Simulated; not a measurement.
Entries from a set of simulations; values are calculated unless marked as measured.

## The 1T-MnSe2 bilayer (AA) between two gates

The cell holds 6 atoms: 4 Se and 2 Mn. Its edges and angles: a = 3.314 Å, b = 3.314 Å, c = 47.336 Å, α = 90.0°, β = 90.0°, γ = 120.0°. Regions: layer 1: 1T-MnSe2, 3 atoms (2 Se and 1 Mn); layer 2: 1T-MnSe2, 3 atoms (2 Se and 1 Mn). Vacuum lies along c.

```xyz
6
Lattice="3.3143 0.0000 0.0000 -1.6571 2.8702 0.0000 0.0000 0.0000 47.3364" Properties=species:S:1:pos:R:3
Se    1.6571    0.9567   19.4000
Mn    0.0000    0.0000   20.8631
Se    0.0000    1.9135   22.2852
Se    1.6571    0.9567   25.0512
Mn    0.0000    0.0000   26.4733
Se    0.0000    1.9135   27.9364
```

```yaml
method: plane-wave DFT, LDA, built-in PAW (and 2 further levels or steps)
program: unnamed code
settings_of_one_run: cutoff 420 eV, 24×24×1 k-mesh, Fermi-Dirac occupations, smearing width 0.02585 eV, collinear spin, 2 layers, stack 1T-MnSe2 bilayer (AA), gates two, opposite, displacement field 0, PAW set soft 2, distance from the layer to a gate 6 Å, starting moments -0.05 2.32 -0.04 -0.04 2.32 -0.05 μB
cost: 9 runs, 46 min in all on 4 threads of Arm Neoverse V1, shared host (the runs of this entry)
notes: The run is spin-polarised, with a total moment of 4.78 μB a cell (absolute 5.31). The program’s warnings: xc potential rough in thin density. Spin-orbit coupling is left out.
gap_with_uncharged_gates: none
electrostatic_distance_between_the_gates: 9.66 Å
geometric_distance_between_the_gates: 20.5 Å
gap_at_5p43_v_nm: none
```

The stack has no gap, with or without a field of 5.4 V/nm. The layers screen the field: the voltage is that of a vacuum gap 10.9 Å narrower than the real distance.

[Logs are printed without paths, hosts, clocks, repeated set-up lines and the standing remarks that a program may print on its own settings, such as how far it seeks lower states.]

[Hosts, paths, dates, database ids (printed as entryN), source tags and the programs' standing remarks are cut or masked in the printed files.]

[Maps of the electrostatic potential energy from the program leave out the sawtooth potential of an applied field or a dipole correction, so their vacuum need not be flat; planar profiles and work functions include it.]
